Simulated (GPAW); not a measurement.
**STM contrast on CrGe2N4 monolayer**

Aim: Tersoff-Hamann images of CrGe2N4 monolayer at several biases.

Main program and level: GPAW 26.7.0; GPAW, PAW setups; layer in a repeated cell with vacuum, relaxation of atoms and in-plane cell, in the first sound run; inputs show where later runs differ.

## 1. Set-up

The cell holds 7 atoms: 4 N, 2 Ge and 1 Cr. Cell: a = 3.020 Å, b = 3.020 Å, c = 22.855 Å, α = 90.0°, β = 90.0°, γ = 120.0°. Vacuum lies along c.

## 2. Relaxing the atoms

The atoms are relaxed first, since the surface dipole, and with it the work function, follows the positions of the outer layers.

Input file run.py:

```python
import json
import numpy as np
from ase import Atoms
from ase.filters import FrechetCellFilter
from ase.optimize import BFGS
from gpaw import GPAW, PW

slab = Atoms(
    ['N', 'Ge', 'N', 'Cr', 'N', 'Ge', 'N'],
    positions=[
        [0.00000, 0.00000, 8.00000],
        [-0.00000, 1.74360, 8.58776],
        [-0.00000, 1.74360, 10.42776],
        [0.00000, 0.00000, 11.42776],
        [-0.00000, 1.74360, 12.42776],
        [-0.00000, 1.74360, 14.26776],
        [0.00000, 0.00000, 14.85553]],
    cell=[[3.02, 0.0, 0.0], [-1.51, 2.6154, 0.0], [0.0, 0.0, 22.8555]],
    pbc=[True, True, True])

slab.calc = GPAW(mode=PW(600), xc='PBE', kpts={'size': (12, 12, 1), 'gamma': True},
                 occupations={'name': 'fermi-dirac', 'width': 0.05}, nbands='200%',
                 convergence={'density': 1e-05}, maxiter=200,
                 symmetry={'tolerance': 1e-3}, txt='slab.txt')
result = {}
# The in-plane cell is free; stress needs a cell that repeats along all three vectors
path = []
opt = BFGS(FrechetCellFilter(slab, mask=[1, 1, 0, 0, 0, 1]), maxstep=0.2)
opt.attach(lambda: path.append((slab.get_potential_energy(), slab.positions.tolist(), slab.get_forces().tolist())))
result['relaxed'] = bool(opt.run(fmax=0.02, steps=45))
result['path'] = path
result['cell'] = slab.cell.tolist()
print('in-plane lattice', slab.cell.cellpar().round(4)[[0, 1, 5]])
energy = slab.get_potential_energy()
fermi = slab.calc.get_fermi_level()
v = slab.calc.get_electrostatic_potential().mean((0, 1)) - fermi
n = slab.calc.get_pseudo_density().mean((0, 1))
L = slab.cell[2, 2]
z = np.arange(len(v)) * L / len(v)
low, high = slab.positions[:, 2].min(), slab.positions[:, 2].max()
below, above = np.interp([low - 5.8, high + 5.8], z, v)
slopes = [np.interp(x, z, np.gradient(v, z)) for x in (low - 5.8, high + 5.8)]
eps = np.array([[slab.calc.get_eigenvalues(k, s) for k in range(len(slab.calc.get_ibz_k_points()))]
                for s in range(slab.calc.get_number_of_spins())]) - fermi
top, bottom = eps[eps < 0].max(), eps[eps > 0].min()
dipole = slab.get_dipole_moment()[2]
print(f'energy {energy:.4f} eV, Fermi level {fermi:.4f} eV, dipole {dipole:.5f} e A')
print(f'potential 5.8 A off the faces, from the Fermi level: lower {below:.4f} eV, upper {above:.4f} eV')
print(f'slope of the potential there: lower {slopes[0]:.5f}, upper {slopes[1]:.5f} eV/A')
print(f'nearest levels on the mesh: {top:.4f} and {bottom:.4f} eV')
print('magnetic moment', round(slab.get_magnetic_moment(), 3))
result.update(energy=energy, fermi=fermi, dipole=dipole, below=below, above=above, slopes=slopes, edges=[top, bottom],
              z=z.tolist(), v=v.tolist(), n=n.tolist(), positions=slab.positions.tolist(),
              forces=slab.get_forces(apply_constraint=False).tolist(), moments=slab.get_magnetic_moments().tolist())
json.dump(result, open('result.json', 'w'))
```

Launch:

```sh
OMP_NUM_THREADS=1 OPENBLAS_NUM_THREADS=1 python run.py
```

Log:

```text
Step          Energy          fmax
BFGS:    0      -50.889150        2.002349
BFGS:    1      -51.019821        1.096905
BFGS:    2      -51.237603        1.059377
BFGS:    3      -51.344709        1.245389
BFGS:    4      -51.436879        1.050994
BFGS:    5      -51.489727        0.577142
BFGS:    6      -51.505619        0.278679
BFGS:    7      -51.507808        0.175049
BFGS:    8      -51.507158        0.165995
BFGS:    9      -51.503212        0.122828
BFGS:   10      -51.494344        0.101386
BFGS:   11      -51.487723        0.051761
BFGS:   12      -51.487178        0.012141
in-plane lattice [  2.9294   2.9294 120.    ]
energy -51.4865 eV, Fermi level 0.5221 eV, dipole 0.00196 e A
potential 5.8 A off the faces, from the Fermi level: lower 5.8864 eV, upper 5.8846 eV
slope of the potential there: lower -0.00022, upper 0.00113 eV/A
nearest levels on the mesh: -0.1699 and 0.1258 eV
magnetic moment 0.0
```

It took 11 min on 1 thread of AMD EPYC 9R14 (Zen 4), shared host; peak memory 0.73 GiB.

This run has no spin polarisation, although Cr can carry a moment.

This step gave:

```yaml
dipole_along_the_normal: 0.001960 e·Å
levels_nearest_the_fermi_level_on_the_mesh: -0.1699, 0.1258 eV from the Fermi level
```

The electrostatic potential energy of an electron (without an applied field's), less the Fermi level, planar mean oscillates, so the rows of the table below give means over windows of 1.19 Å about each position, cut where the curve ends. Its maxima inside the range that stand out by 2 % of the span (Å: eV): 9.6: 0.446, 10.8: -6.85, 12.1: -6.85, 13.3: 0.444. Its minima: 8.4: -24.0, 10.3: -12.3, 11.4: -17.9, 12.5: -12.3, 14.5: -24.0.

The electrostatic potential energy of an electron (without an applied field's), less the Fermi level, planar mean by z; means over each step:

| z (Å) | electrostatic potential energy of an electron (without an applied field's), less the Fermi level, planar mean (eV) |
| --- | --- |
| 0.59 | 5.89 |
| 1.78 | 5.89 |
| 2.97 | 5.89 |
| 4.17 | 5.88 |
| 5.35 | 5.86 |
| 6.54 | 4.57 |
| 7.73 | -14.8 |
| 8.93 | -10.8 |
| 10.12 | -5.96 |
| 11.30 | -13.1 |
| 12.49 | -7.61 |
| 13.69 | -6.08 |
| 14.88 | -19.0 |
| 16.06 | 2.85 |
| 17.25 | 5.82 |
| 18.44 | 5.88 |
| 19.63 | 5.88 |
| 20.82 | 5.88 |
| 22.01 | 5.89 |

The pseudo valence density, planar mean oscillates, so the rows of the table below give means over windows of 1 Å about each position, cut where the curve ends. Its maxima inside the range that stand out by 2 % of the span (Å: e/Å³): 7.8: 0.905, 8.8: 0.325, 10.5: 0.749, 11.5: 0.613, 12.4: 0.749, 14.1: 0.325, 15.1: 0.905. Its minima: 8.5: 0.132, 9.3: 0.221, 11.0: 0.528, 11.9: 0.528, 13.5: 0.221, 14.4: 0.132.

The pseudo valence density, planar mean by z; means over each step:

| z (Å) | pseudo valence density, planar mean (e/Å³) |
| --- | --- |
| 4 | 1.6e-5 |
| 5 | 4.0e-4 |
| 6 | 0.0116 |
| 7 | 0.291 |
| 8 | 0.628 |
| 9 | 0.255 |
| 10 | 0.542 |
| 11 | 0.604 |
| 12 | 0.623 |
| 13 | 0.468 |
| 14 | 0.250 |
| 15 | 0.694 |
| 16 | 0.201 |
| 17 | 0.00704 |
| 18 | 2.4e-4 |
| 19 | 9.8e-6 |

The relaxation lowered the energy of the cell by 0.604 eV (energies extrapolated to zero smearing; the optimiser's log prints free energies). The largest force left on a free atom is 0.012 eV/Å.

## 3. The slab's potential

With the geometry fixed, the planar mean of the potential gives the vacuum level on each side.

This step: GPAW, PAW setups; slab in vacuum (GPAW 26.7.0).

The cell differs from the one that the last finished run ended in (c 22.855 → 23.475 Å).

Input file run.py:

```python
import json
import numpy as np
from ase import Atoms
from ase.dft.stm import STM
from gpaw import GPAW, PW

slab = Atoms(
    ['N', 'Ge', 'N', 'Cr', 'N', 'Ge', 'N'],
    positions=[
        [-0.00000, 0.00000, 8.00000],
        [-0.00000, 1.69131, 8.70904],
        [-0.00000, 1.69131, 10.60282],
        [-0.00000, -0.00000, 11.73759],
        [-0.00000, 1.69131, 12.87236],
        [-0.00000, 1.69131, 14.76615],
        [-0.00000, 0.00000, 15.47519]],
    cell=[[2.92943, -0.0, 0.0], [-1.46471, 2.53696, 0.0], [0.0, 0.0, 23.4752]],
    pbc=[True, True, False])

slab.calc = GPAW(mode=PW(500), xc='PBE', kpts={'size': (12, 12, 1), 'gamma': True},
                 occupations={'name': 'fermi-dirac', 'width': 0.05}, nbands='200%',
                 convergence={'density': 1e-05}, maxiter=200,
                 poissonsolver={'dipolelayer': 'xy'},
                 symmetry={'tolerance': 1e-3}, txt='slab.txt')
result = {}
energy = slab.get_potential_energy()
fermi = slab.calc.get_fermi_level()
v = slab.calc.get_electrostatic_potential().mean((0, 1)) - fermi
n = slab.calc.get_pseudo_density().mean((0, 1))
L = slab.cell[2, 2]
z = np.arange(len(v)) * L / len(v)
low, high = slab.positions[:, 2].min(), slab.positions[:, 2].max()
below, above = np.interp([low - 5.8, high + 5.8], z, v)
slopes = [np.interp(x, z, np.gradient(v, z)) for x in (low - 5.8, high + 5.8)]
eps = np.array([[slab.calc.get_eigenvalues(k, s) for k in range(len(slab.calc.get_ibz_k_points()))]
                for s in range(slab.calc.get_number_of_spins())]) - fermi
top, bottom = eps[eps < 0].max(), eps[eps > 0].min()
dipole = slab.get_dipole_moment()[2]
print(f'energy {energy:.4f} eV, Fermi level {fermi:.4f} eV, dipole {dipole:.5f} e A')
print(f'potential 5.8 A off the faces, from the Fermi level: lower {below:.4f} eV, upper {above:.4f} eV')
print(f'slope of the potential there: lower {slopes[0]:.5f}, upper {slopes[1]:.5f} eV/A')
print(f'nearest levels on the mesh: {top:.4f} and {bottom:.4f} eV')
print('magnetic moment', round(slab.get_magnetic_moment(), 3))
result.update(energy=energy, fermi=fermi, dipole=dipole, below=below, above=above, slopes=slopes, edges=[top, bottom],
              z=z.tolist(), v=v.tolist(), n=n.tolist(), positions=slab.positions.tolist(),
              forces=slab.get_forces(apply_constraint=False).tolist(), moments=slab.get_magnetic_moments().tolist())

# Images need the states of the whole zone, up to time reversal
slab.calc = slab.calc.fixed_density(symmetry={'point_group': False}, txt='states.txt', nbands='260%',
                                    convergence={'bands': 'CBM+0.8'})
stm = STM(slab)
result['stm'] = []
for bias in [-0.5, 0.5]:
    height = high + 4.0
    current = stm.get_averaged_current(bias, height)
    x, y, h = stm.scan(bias, current)
    i, f = divmod(height / L * stm.ldos.shape[2], 1)
    I = abs((1 - f) * stm.ldos[:, :, int(i)] + f * stm.ldos[:, :, int(i) + 1])
    print(f'bias {bias} V: mean current at 4.0 A {current:.4e}, corrugation {np.ptp(h):.4f} A')
    result['stm'].append(dict(bias=bias, current=current, h=(h - high).tolist(), I=I.tolist()))
json.dump(result, open('result.json', 'w'))
```

Log:

```text
energy -49.8185 eV, Fermi level 0.3814 eV, dipole 0.00135 e A
potential 5.8 A off the faces, from the Fermi level: lower 5.8547 eV, upper 5.8611 eV
slope of the potential there: lower -0.00098, upper 0.00098 eV/A
nearest levels on the mesh: -0.1734 and 0.1269 eV
magnetic moment 0.0
bias -0.5 V: mean current at 4.0 A 1.5762e-07, corrugation 0.1997 A
bias 0.5 V: mean current at 4.0 A 1.0680e-09, corrugation 3.8878 A
```

Elapsed: 2.4 min, on 1 thread; peak memory 0.63 GiB.

This step gave:

```yaml
dipole_along_the_normal: 0.001355 e·Å
levels_nearest_the_fermi_level_on_the_mesh: -0.1734, 0.1269 eV from the Fermi level
upper_work_function: 5.861 eV
lower_work_function: 5.855 eV
corrugation_minus_0p5: 0.1997 Å
```

The electrostatic potential energy of an electron (without an applied field's), less the Fermi level, planar mean oscillates, so the rows of the table below give means over windows of 1.13 Å about each position, cut where the curve ends. Its maxima inside the range that stand out by 2 % of the span (Å: eV): 10.0: 0.401, 11.1: -6.96, 12.4: -6.95, 13.5: 0.405. Its minima: 8.6: -23.9, 10.6: -12.4, 11.7: -17.9, 12.9: -12.4, 14.8: -23.9.

The electrostatic potential energy of an electron (without an applied field's), less the Fermi level, planar mean by z; means over each step:

| z (Å) | electrostatic potential energy of an electron (without an applied field's), less the Fermi level, planar mean (eV) |
| --- | --- |
| 0.56 | 5.86 |
| 1.69 | 5.86 |
| 2.82 | 5.85 |
| 3.95 | 5.85 |
| 5.08 | 5.85 |
| 6.21 | 5.70 |
| 7.34 | -0.465 |
| 8.47 | -20.5 |
| 9.60 | -3.98 |
| 10.73 | -8.27 |
| 11.86 | -13.3 |
| 12.99 | -6.50 |
| 14.12 | -8.37 |
| 15.25 | -18.3 |
| 16.38 | 3.06 |
| 17.52 | 5.79 |
| 18.64 | 5.85 |
| 19.77 | 5.86 |
| 20.90 | 5.86 |
| 22.04 | 5.86 |
| 23.16 | 5.86 |

The pseudo valence density, planar mean oscillates, so the rows of the table below give means over windows of 1 Å about each position, cut where the curve ends. Its maxima inside the range that stand out by 2 % of the span (Å: e/Å³): 8.1: 0.895, 9.2: 0.325, 10.7: 0.752, 11.6: 0.611, 12.8: 0.752, 14.3: 0.325, 15.4: 0.895. Its minima: 8.8: 0.147, 9.6: 0.224, 11.3: 0.532, 12.2: 0.532, 13.9: 0.224, 14.6: 0.147.

The pseudo valence density, planar mean by z; means over each step:

z (Å), pseudo valence density, planar mean (e/Å³) and a bar:
```
        4      0.000 
        5      0.000 
        6      0.004 
        7      0.120 #####
        8      0.718 ##############################
        9      0.271 ###########
       10      0.388 ################
       11      0.645 ###########################
       12      0.586 ########################
       13      0.609 #########################
       14      0.269 ###########
       15      0.530 ######################
       16      0.415 #################
       17      0.020 #
       18      0.001 
       19      0.000
```

Tip height over the top atom over a1 and a2. Sample bias -0.5 V, constant current at the mean current 4.0 Å over the top atom.

Values in Å, 16 rows by 16 columns:
```
4.00 3.99 3.98 3.98 4.00 4.07 4.10 4.12 4.12 4.10 4.07 4.00 3.98 3.98 3.99 4.00
3.98 3.98 3.98 3.97 3.95 4.00 4.09 4.10 4.09 4.00 3.95 3.97 3.98 3.98 3.98 3.98
3.97 3.98 3.97 3.93 3.92 3.99 4.03 4.03 3.99 3.92 3.93 3.97 3.98 3.97 3.96 3.96
3.99 4.00 3.95 3.92 3.96 4.00 4.01 4.00 3.96 3.92 3.95 4.00 3.99 3.96 3.95 3.96
4.04 4.07 4.00 3.99 4.00 4.00 4.00 4.00 3.99 4.00 4.07 4.04 3.97 3.94 3.94 3.97
4.08 4.10 4.09 4.03 4.01 4.00 4.01 4.03 4.09 4.10 4.08 3.99 3.94 3.92 3.94 3.99
4.11 4.12 4.10 4.03 4.00 4.00 4.03 4.10 4.12 4.11 4.06 3.97 3.93 3.93 3.97 4.06
4.12 4.12 4.09 3.99 3.96 3.99 4.09 4.12 4.12 4.09 4.03 3.98 3.96 3.98 4.03 4.09
4.11 4.10 4.00 3.92 3.92 4.00 4.10 4.11 4.09 4.06 4.03 4.01 4.01 4.03 4.06 4.09
4.08 4.07 3.95 3.93 3.95 4.07 4.08 4.06 4.03 4.03 4.06 4.07 4.06 4.03 4.03 4.06
4.04 4.00 3.97 3.97 4.00 4.04 3.99 3.97 3.98 4.01 4.07 4.07 4.01 3.98 3.97 3.99
3.99 3.98 3.98 3.98 3.99 3.97 3.94 3.93 3.96 4.01 4.06 4.01 3.96 3.93 3.94 3.97
3.97 3.98 3.98 3.97 3.96 3.94 3.92 3.93 3.98 4.03 4.03 3.98 3.93 3.92 3.94 3.96
3.98 3.99 3.98 3.96 3.95 3.94 3.94 3.97 4.03 4.06 4.03 3.97 3.94 3.94 3.95 3.96
4.00 4.00 3.98 3.96 3.96 3.97 3.99 4.06 4.09 4.09 4.06 3.99 3.97 3.96 3.96 3.98
4.01 4.00 3.98 3.97 3.99 4.04 4.08 4.11 4.12 4.11 4.08 4.04 3.99 3.97 3.98 4.00
```
Columns: a1 from 0 to 0.938; rows upwards: a2 from 0 to 0.938.

Local density of states summed over the bias window over a1 and a2. Sample bias -0.5 V, constant height 4.0 Å over the top atom.

Values in units of 1e-7 arbitrary, 16 rows by 16 columns:
```
1.6 1.5 1.4 1.5 1.6 1.7 1.8 2.0 2.0 1.8 1.7 1.6 1.5 1.4 1.5 1.6
1.5 1.4 1.5 1.4 1.5 1.6 1.8 1.9 1.8 1.6 1.5 1.4 1.5 1.4 1.5 1.5
1.5 1.5 1.4 1.3 1.4 1.5 1.7 1.7 1.5 1.4 1.3 1.4 1.5 1.5 1.4 1.4
1.6 1.6 1.5 1.4 1.4 1.6 1.7 1.6 1.4 1.4 1.5 1.6 1.6 1.4 1.4 1.4
1.7 1.7 1.6 1.5 1.6 1.6 1.6 1.6 1.5 1.6 1.7 1.7 1.5 1.3 1.3 1.5
1.8 1.8 1.8 1.7 1.7 1.6 1.7 1.7 1.8 1.8 1.8 1.6 1.3 1.2 1.3 1.6
1.9 2.0 1.9 1.7 1.6 1.6 1.7 1.9 2.0 1.9 1.7 1.5 1.2 1.2 1.5 1.7
2.0 2.0 1.8 1.5 1.4 1.5 1.8 2.0 2.0 1.9 1.7 1.5 1.4 1.5 1.7 1.9
1.9 1.8 1.6 1.4 1.4 1.6 1.8 1.9 1.9 1.8 1.7 1.6 1.6 1.7 1.8 1.9
1.8 1.7 1.5 1.3 1.5 1.7 1.8 1.7 1.7 1.7 1.8 1.8 1.8 1.7 1.7 1.7
1.7 1.6 1.4 1.4 1.6 1.7 1.6 1.5 1.5 1.6 1.8 1.8 1.6 1.5 1.5 1.6
1.6 1.5 1.5 1.5 1.6 1.5 1.3 1.2 1.4 1.6 1.8 1.6 1.4 1.2 1.3 1.5
1.5 1.4 1.4 1.5 1.4 1.3 1.2 1.2 1.5 1.7 1.7 1.5 1.2 1.2 1.3 1.4
1.5 1.5 1.5 1.4 1.4 1.3 1.3 1.5 1.7 1.8 1.7 1.5 1.3 1.3 1.4 1.4
1.6 1.6 1.5 1.4 1.4 1.5 1.6 1.7 1.9 1.9 1.7 1.6 1.5 1.4 1.4 1.5
1.7 1.6 1.5 1.5 1.6 1.7 1.8 1.9 2.0 1.9 1.8 1.7 1.6 1.5 1.5 1.6
```
Columns: a1 from 0 to 0.938; rows upwards: a2 from 0 to 0.938.

Force by atom:

| atom | x (eV/Å) | y (eV/Å) | z (eV/Å) | size |
| --- | --- | --- | --- | --- |
| N1 | 0.0000 | 0.0000 | -0.0102 | 0.0102 |
| Ge2 | 0.0000 | 0.0000 | 0.0581 | 0.0581 |
| N3 | 0.0000 | 0.0000 | -0.0484 | 0.0484 |
| Cr4 | 0.0000 | 0.0000 | 0.0000 | 0.0000 |
| N5 | 0.0000 | 0.0000 | 0.0484 | 0.0484 |
| Ge6 | 0.0000 | 0.0000 | -0.0581 | 0.0581 |
| N7 | 0.0000 | 0.0000 | 0.0102 | 0.0102 |

The potential is flat to 9.8e-4 eV/Å where it is read, so the vacuum is wide enough. At 0.5 V the search found no usable constant-current contour near the set height, so the printed corrugation is no image; it is left out.

## 4. A changed run

One more run, with changed settings.

Edit run.py of step 3 so:

```diff
@@ -3,3 +3,2 @@
 from ase import Atoms
-from ase.dft.stm import STM
 from gpaw import GPAW, PW
@@ -20,4 +19,4 @@
 slab.calc = GPAW(mode=PW(500), xc='PBE', kpts={'size': (12, 12, 1), 'gamma': True},
-                 occupations={'name': 'fermi-dirac', 'width': 0.05}, nbands='200%',
-                 convergence={'density': 1e-05}, maxiter=200,
+                 occupations={'name': 'fermi-dirac', 'width': 1.0}, nbands='200%',
+                 convergence={'density': 1e-05}, maxiter=50,
                  poissonsolver={'dipolelayer': 'xy'},
@@ -46,16 +45,2 @@
               forces=slab.get_forces(apply_constraint=False).tolist(), moments=slab.get_magnetic_moments().tolist())
-
-# Images need the states of the whole zone, up to time reversal
-slab.calc = slab.calc.fixed_density(symmetry={'point_group': False}, txt='states.txt', nbands='260%',
-                                    convergence={'bands': 'CBM+0.8'})
-stm = STM(slab)
-result['stm'] = []
-for bias in [-0.5, 0.5]:
-    height = high + 4.0
-    current = stm.get_averaged_current(bias, height)
-    x, y, h = stm.scan(bias, current)
-    i, f = divmod(height / L * stm.ldos.shape[2], 1)
-    I = abs((1 - f) * stm.ldos[:, :, int(i)] + f * stm.ldos[:, :, int(i) + 1])
-    print(f'bias {bias} V: mean current at 4.0 A {current:.4e}, corrugation {np.ptp(h):.4f} A')
-    result['stm'].append(dict(bias=bias, current=current, h=(h - high).tolist(), I=I.tolist()))
 json.dump(result, open('result.json', 'w'))
```

Log:

```text
gpaw.KohnShamConvergenceError
```

Run time: 1.8 min. Hardware: 1 thread; peak memory 0.25 GiB.

The run stopped without converging, so none of its numbers is a property of the system.

The fault put into the input: a smearing of electronvolts, under a cap of 50 iterations, which ended the run (width = 1.0).

## 5. Results

| Item | Value |
| --- | --- |
| work function, upper and lower face | 5.861 and 5.855 eV |
| dipole along the normal | 0.0014 e Å, near the numerical noise |
| corrugation at -0.5 V | 0.200 Å as printed, 0.092 Å or less without short-wave noise |

At -0.5 V GPAW's map carries short-wave noise, which can't be real at this height: without waves under 1.5 Å it spans 0.092 Å against 0.20 Å printed. The reading below uses the filtered value, which may still be too high. At -0.5 V the tip height varies by 0.092 Å over the cell. Negative sample bias images filled states, positive bias empty ones. The images are of Tersoff-Hamann type: an s-wave tip, no tip-sample forces, heights closer than in a microscope. The small printed dipole stands for a step of -33 meV from the lower to the upper face, and the probes find 6.4 meV; values this small are near the numerical noise of both. The runs had no spin polarisation, so a magnetic state, which thin layers of d-metal atoms can have, wasn't tested. The layer's cell and atoms come from the relaxation; spin-orbit coupling and temperature are left out.

[Logs are printed without paths, hosts, clocks, repeated set-up lines and the standing remarks that a program may print on its own settings, such as how far it seeks lower states.]

[Hosts, paths, dates, database ids (printed as entryN), source tags and the programs' standing remarks are cut or masked in the printed files.]
